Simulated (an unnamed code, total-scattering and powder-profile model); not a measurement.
**Cell from a noisy scan: CdCS3**

Simulated profile: kinematic lines, pseudo-Voigt shape with a Gaussian part from the instrument and a Lorentzian part 0.9λ/(D cos θ) + 4ε tan θ from the sample; no absorption or asymmetry.

Set-up: X-rays of λ = 0.4959 Å; 2° to 19° in steps of 0.003°; instrument width H² = U tan²θ + V tan θ + W with U = 0.00291, V = -1.09e-05, W = 0.000196 deg²; strongest peak 10000 counts, Poisson noise, background 1 % of it at low angle. The phase is pure CdCS3. The structure is made up (other elements in a known structure type) and was relaxed with DFT (PBE) in that symmetry; it need not be stable. Peaks picked from the smoothed scan:

```tsv
2θ (°)	height	FWHM (°)
6.671	100.0	0.028
7.605	31.7	0.028
10.549	12.6	0.032
10.974	11.2	0.032
12.305	17.9	0.032
12.671	38.8	0.041
13.367	34.5	0.034
15.243	20.5	0.037
16.091	6.9	0.038
16.782	5.6	0.033
16.934	11.6	0.039
17.322	4.7	0.041
18.066	2.1	0.039
18.822	3.6	0.039
```

Picked widths are read at half the prominence, so those of peaks with close neighbours or at the end of the range are artefacts.

**Task.** Index the well-separated peaks and refine the cell.

On hexagonal axes (1/d² = 4(h² + hk + k²)/(3a²) + l²/c²) the peaks free of neighbours at other d are 6.671° = 101, 7.605° = 012, 10.549° = 104, 10.974° = 110, 12.305° = 015, 13.367° = 202, 15.243° = 024, 16.091° = 107, 16.782° = 116, 16.934° = 211, 17.322° = 122, 18.066° = 018, 18.822° = 214. Least squares on the picked positions gives a = 5.1860 Å, c = 13.4955 Å, r.m.s. 0.0013° in 2θ. The other picked peaks are weak, overlap or lie at the end of the range, and are left out of the fit.

The simulation used a = 5.1857 Å, c = 13.4953 Å in R-3m, with crystallites of 200 nm and microstrain 0.0005; 15 lines above 0.2 % of the strongest lie in the range and 14 maxima were picked. The fitted edges miss the true ones by up to 0.0003 Å.

All indices obey -h+k+l=3n, so the lattice is rhombohedrally centred (R). The space group sets no further condition on zones or rows. Absences alone leave R3, R-3, R32, R3m and R-3m; intensities must choose among them.

Cost of the run (unnamed code, cell relaxation, PBE, CdCS3, 5 atoms, k-mesh 6×6×6, cutoff 420 eV): 14 s of wall time on 4 threads of Intel Xeon at 2.60GHz (Ice Lake), shared host.

[Logs are printed without paths, hosts, clocks, repeated set-up lines and the standing remarks that a program may print on its own settings, such as how far it seeks lower states.]

[A formula made up here can match a known compound.]
